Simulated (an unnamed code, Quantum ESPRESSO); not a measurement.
# HoIO (P4/nmm): modes at Γ and the response to a field, part 3 of 4

Aim: the zone-centre modes of HoIO (P4/nmm).

Quantum ESPRESSO 7.5; DFT PBEsol, scalar-relativistic, plane waves, PseudoDojo norm-conserving, 4f in core pseudopotentials.

So far. Step 5 (Linear response at Γ): The acoustic modes at Γ come out as far as 15.9 cm⁻¹ from zero, where they should vanish, a sizeable error of basis and grid or of the response kernel of this functional; the Born charges miss their sum rule by 0.12 e, too much: mesh or cutoff is short for the field response. Step 6 (Zone-centre analysis): The rule also moves an optical mode by 6.0 cm⁻¹. The relaxed cell has a = 3.854, c = 9.229 Å (conventional setting).

### Step 7. Sum rules set otherwise: a sum rule for molecules or wires on a crystal

This rule also removes rotations, which suits molecules and not a crystal; it is tried to see the harm.

Input file dynmat.in:

```
&input
   fildyn = 'g.dyn'
   asr = 'zero-dim'
   fileig = 'dynmat.eig'
   lperm = .true.
/
```

Launch:

```console
$ dynmat.x -in dynmat.in > dynmat.out
```

What it wrote:

```text
[banner, memory and clock lines left out]
Program DYNMAT v.7.5

     Reading Dynamical Matrix from file g.dyn
     ...Force constants read
     ...epsilon and Z* read
     Acoustic Sum Rule: || Z*(ASR) - Z*(orig)|| =    4.779078E+00
     Acoustic Sum Rule: ||dyn(ASR) - dyn(orig)||=    3.988445E-01
     A direction for q was not specified:TO-LO splitting will be absent

     Polarizability (A^3 units)
     multiply by 0.428954 for Clausius-Mossotti correction
        47.328678    0.000000    0.000000
         0.000000   47.328678    0.000000
         0.000000    0.000000   36.066224

     IR activities are in (D/A)^2/amu units

# mode   [cm-1]    [THz]      IR
    1     -0.00   -0.0000    0.0000
    2     -0.00   -0.0000    0.0000
    3     -0.00   -0.0000    0.0000
    4      0.00    0.0000    0.0000
    5      0.00    0.0000    0.0000
    6      0.00    0.0000    0.0000
    7     57.86    1.7347    0.6273
    8     69.18    2.0738    2.3039
    9     78.87    2.3644    1.7666
   10     96.27    2.8861    0.4249
   11    112.47    3.3717    0.6399
   12    168.29    5.0453    0.5997
   13    205.79    6.1695    6.6556
   14    278.48    8.3487   10.9183
   15    368.85   11.0578    4.1707
   16    416.65   12.4907    1.2994
   17    499.31   14.9689   15.6658
   18    516.11   15.4726    0.0853

Electronic dielectric permittivity tensor (relative, adimensional)
         5.337834    0.000000    0.000000
         0.000000    5.337834    0.000000
         0.000000    0.000000    4.305592

 ... with zone-center polar mode contributions
        15.886408   -0.021116   -0.000000
        -0.021116   15.886408   -0.000000
        -0.000000   -0.000000    6.070047

   6) =       0.000000 [THz] =       0.000006 [cm-1]
[end of the log left out, with the tail of the file of modes that dynmat.x writes under the same name]
```

The run ended normally, but on settings that are not sound.

The fault: a sum rule for molecules or wires on a crystal; 3 optical modes are projected out to zero frequency, as if they were rotations, and the static dielectric tensor is spoilt.

For a crystal the rule has to be 'simple' or 'crystal'.

Zone-centre frequencies as printed; negative means imaginary. Modes:

| mode | frequency (cm⁻¹) |
| --- | --- |
| 1 | 0 |
| 2 | 0 |
| 3 | 0 |
| 4 | 0 |
| 5 | 0 |
| 6 | 0 |
| 7 | 57.86 |
| 8 | 69.18 |
| 9 | 78.87 |
| 10 | 96.27 |
| 11 | 112.5 |
| 12 | 168.3 |
| 13 | 205.8 |
| 14 | 278.5 |
| 15 | 368.9 |
| 16 | 416.6 |
| 17 | 499.3 |
| 18 | 516.1 |

### Step 8. Sum rules set otherwise (asr crystal)

The rule can be imposed in more than one way; the choices should agree where the raw error is small.

Input file dynmat.in:

```
&input
   fildyn = 'g.dyn'
   asr = 'crystal'
   fileig = 'dynmat.eig'
   lperm = .true.
/
```

Launch:

```console
$ dynmat.x -in dynmat.in > dynmat.out
```

What it wrote:

```text
[banner, memory and clock lines left out]
Program DYNMAT v.7.5

     Reading Dynamical Matrix from file g.dyn
     ...Force constants read
     ...epsilon and Z* read
     Acoustic Sum Rule: || Z*(ASR) - Z*(orig)|| =    6.764002E-02
     Acoustic Sum Rule: ||dyn(ASR) - dyn(orig)||=    7.153720E-03
     A direction for q was not specified:TO-LO splitting will be absent

     Polarizability (A^3 units)
     multiply by 0.428954 for Clausius-Mossotti correction
        47.328678    0.000000    0.000000
         0.000000   47.328678    0.000000
         0.000000    0.000000   36.066224

     IR activities are in (D/A)^2/amu units

# mode   [cm-1]    [THz]      IR
    1     -0.00   -0.0000    0.0000
    2      0.00    0.0000    0.0000
    3      0.00    0.0000    0.0000
    4     52.52    1.5745    0.0000
    5     52.52    1.5745    0.0000
    6     60.99    1.8286    1.7645
    7     60.99    1.8286    1.7645
    8     91.54    2.7444    0.0000
    9    112.47    3.3717    0.6399
   10    120.04    3.5987    0.0000
   11    120.04    3.5987    0.0000
   12    181.17    5.4313    0.0000
   13    359.44   10.7757   28.7692
   14    359.44   10.7757   28.7692
   15    369.38   11.0737    0.0000
   16    499.31   14.9689   15.6658
   17    515.08   15.4416    0.0000
   18    515.08   15.4416    0.0000

Electronic dielectric permittivity tensor (relative, adimensional)
         5.337834    0.000000    0.000000
         0.000000    5.337834    0.000000
         0.000000    0.000000    4.305592

 ... with zone-center polar mode contributions
        16.179598   -0.000000    0.000000
        -0.000000   16.179598    0.000000
         0.000000    0.000000    6.070047

   6) =       1.828566 [THz] =      60.994409 [cm-1]
[end of the log left out, with the tail of the file of modes that dynmat.x writes under the same name]
```

Numbers from this step:

```
highest optical zone-centre mode (no LO-TO term) : 515.1 cm⁻¹
lowest optical zone-centre mode                  : 52.52 cm⁻¹
mean static dielectric constant                  : 12.81
```

Zone-centre frequencies as printed; negative means imaginary. Modes:

| mode | frequency (cm⁻¹) |
| --- | --- |
| 1 | 0 |
| 2 | 0 |
| 3 | 0 |
| 4 | 52.52 |
| 5 | 52.52 |
| 6 | 60.99 |
| 7 | 60.99 |
| 8 | 91.54 |
| 9 | 112.5 |
| 10 | 120 |
| 11 | 120 |
| 12 | 181.2 |
| 13 | 359.4 |
| 14 | 359.4 |
| 15 | 369.4 |
| 16 | 499.3 |
| 17 | 515.1 |
| 18 | 515.1 |

Against the first rule no mode moves by more than 6.1 cm⁻¹.

### Step 9. Modes along a direction of q (1 0 0)

A longitudinal polar mode sets up a macroscopic field that stiffens it; the term hangs on the direction from which q goes to zero.

Input file dynmat.in:

```
&input
   fildyn = 'g.dyn'
   asr = 'simple'
   fileig = 'dynmat.eig'
   q(1) = 1.0
   q(2) = 0.0
   q(3) = 0.0
/
```

Launch:

```console
$ dynmat.x -in dynmat.in > dynmat.out
```

What it wrote:

```text
[banner, memory and clock lines left out]
Program DYNMAT v.7.5

     Reading Dynamical Matrix from file g.dyn
     ...Force constants read
     ...epsilon and Z* read

     Polarizability (A^3 units)
     multiply by 0.428954 for Clausius-Mossotti correction
        47.328678    0.000000    0.000000
         0.000000   47.328678    0.000000
         0.000000    0.000000   36.066224

     IR activities are in (D/A)^2/amu units

# mode   [cm-1]    [THz]      IR
    1     -0.00   -0.0000    0.0000
    2      0.00    0.0000    0.0000
    3      0.00    0.0000    0.0000
    4     52.53    1.5747    0.0000
    5     52.53    1.5747    0.0000
    6     61.63    1.8476    1.8104
    7     83.37    2.4995    0.6401
    8     91.55    2.7445    0.0000
    9    112.73    3.3797    0.6493
   10    120.11    3.6008    0.0000
   11    120.11    3.6008    0.0000
   12    181.17    5.4312    0.0000
   13    362.32   10.8622   28.7233
   14    375.42   11.2548    0.0000
   15    465.95   13.9688   29.8936
   16    501.36   15.0304   15.6564
   17    519.52   15.5747    0.0000
   18    519.52   15.5747    0.0000

[end of the log left out, with the tail of the file of modes that dynmat.x writes under the same name]
```

This step gave:

```
highest mode moved by the LO-TO term : 465.9 cm⁻¹
```

Zone-centre frequencies as printed; negative means imaginary. Modes:

| mode | frequency (cm⁻¹) |
| --- | --- |
| 1 | 0 |
| 2 | 0 |
| 3 | 0 |
| 4 | 52.53 |
| 5 | 52.53 |
| 6 | 61.63 |
| 7 | 83.37 |
| 8 | 91.55 |
| 9 | 112.7 |
| 10 | 120.1 |
| 11 | 120.1 |
| 12 | 181.2 |
| 13 | 362.3 |
| 14 | 375.4 |
| 15 | 465.9 |
| 16 | 501.4 |
| 17 | 519.5 |
| 18 | 519.5 |

The field moves 2 modes; the highest of them now lies at 466 cm⁻¹, where the highest that moved away lay at 362.

### Step 10. Modes along a direction of q (0 0 1)

Input file dynmat.in:

```
&input
   fildyn = 'g.dyn'
   asr = 'simple'
   fileig = 'dynmat.eig'
   q(1) = 0.0
   q(2) = 0.0
   q(3) = 1.0
/
```

Launch:

```console
$ dynmat.x -in dynmat.in > dynmat.out
```

What it wrote:

```text
[banner, memory and clock lines left out]
Program DYNMAT v.7.5

     Reading Dynamical Matrix from file g.dyn
     ...Force constants read
     ...epsilon and Z* read

     Polarizability (A^3 units)
     multiply by 0.428954 for Clausius-Mossotti correction
        47.328678    0.000000    0.000000
         0.000000   47.328678    0.000000
         0.000000    0.000000   36.066224

     IR activities are in (D/A)^2/amu units

# mode   [cm-1]    [THz]      IR
    1     -0.00   -0.0000    0.0000
    2     -0.00   -0.0000    0.0000
    3      0.00    0.0000    0.0000
    4     52.53    1.5747    0.0000
    5     52.53    1.5747    0.0000
    6     61.63    1.8476    1.8104
    7     61.63    1.8476    1.8104
    8     91.55    2.7445    0.0000
    9    120.11    3.6008    0.0000
   10    120.11    3.6008    0.0000
   11    120.84    3.6227    0.4224
   12    181.17    5.4312    0.0000
   13    362.32   10.8622   28.7233
   14    362.32   10.8622   28.7233
   15    375.42   11.2548    0.0000
   16    519.52   15.5747    0.0000
   17    519.52   15.5747    0.0000
   18    555.32   16.6480   15.8833

[end of the log left out, with the tail of the file of modes that dynmat.x writes under the same name]
```

Read from the output:

- highest mode moved by the LO-TO term: 555.3 cm⁻¹

Zone-centre frequencies as printed; negative means imaginary. Modes:

| mode | frequency (cm⁻¹) |
| --- | --- |
| 1 | 0 |
| 2 | 0 |
| 3 | 0 |
| 4 | 52.53 |
| 5 | 52.53 |
| 6 | 61.63 |
| 7 | 61.63 |
| 8 | 91.55 |
| 9 | 120.1 |
| 10 | 120.1 |
| 11 | 120.8 |
| 12 | 181.2 |
| 13 | 362.3 |
| 14 | 362.3 |
| 15 | 375.4 |
| 16 | 519.5 |
| 17 | 519.5 |
| 18 | 555.3 |

The field moves 2 modes; the highest of them now lies at 555 cm⁻¹, where the highest that moved away lay at 501.

### Step 11. Modes along a direction of q (1 1 1)

Input file dynmat.in:

```
&input
   fildyn = 'g.dyn'
   asr = 'simple'
   fileig = 'dynmat.eig'
   q(1) = 1.0
   q(2) = 1.0
   q(3) = 1.0
/
```

Launch:

```console
$ dynmat.x -in dynmat.in > dynmat.out
```

What it wrote:

```text
[banners, grids, parts of the stress and lines that vanish by symmetry left out]
[banner, memory and clock lines left out]
Program DYNMAT v.7.5

     Reading Dynamical Matrix from file g.dyn
     ...Force constants read
     ...epsilon and Z* read

     Polarizability (A^3 units)
     multiply by 0.428954 for Clausius-Mossotti correction
        47.328678    0.000000    0.000000
         0.000000   47.328678    0.000000
         0.000000    0.000000   36.066224

     IR activities are in (D/A)^2/amu units

# mode   [cm-1]    [THz]      IR
    1     -0.00   -0.0000    0.0000
    2     -0.00   -0.0000    0.0000
[...]
17    519.52   15.5747    0.0000
   18    528.53   15.8449   17.4765

[end of the log left out, with the tail of the file of modes that dynmat.x writes under the same name]
```

Numbers from this step:

```yaml
highest_mode_moved_by_the_lo_to_term: 528.5 cm⁻¹
```

Zone-centre frequencies as printed; negative means imaginary. Modes:

| mode | frequency (cm⁻¹) |
| --- | --- |
| 1 | 0 |
| 2 | 0 |
| 3 | 0 |
| 4 | 52.53 |
| 5 | 52.53 |
| 6 | 61.63 |
| 7 | 78 |
| 8 | 91.55 |
| 9 | 115.2 |
| 10 | 120.1 |
| 11 | 120.1 |
| 12 | 181.2 |
| 13 | 362.3 |
| 14 | 375.4 |
| 15 | 425.2 |
| 16 | 519.5 |
| 17 | 519.5 |
| 18 | 528.5 |

The field moves 4 modes; the highest of them now lies at 528 cm⁻¹, where the highest that moved away lay at 501.

(Part 3 of 4 ends here.)

[Host names and launcher messages were left out of these logs when they were recorded.]

[Logs are printed without paths, hosts, clocks, repeated set-up lines and the standing remarks that a program may print on its own settings, such as how far it seeks lower states.]

[Hosts, paths, dates, database ids (printed as entryN), source tags and the programs' standing remarks are cut or masked in the printed files.]
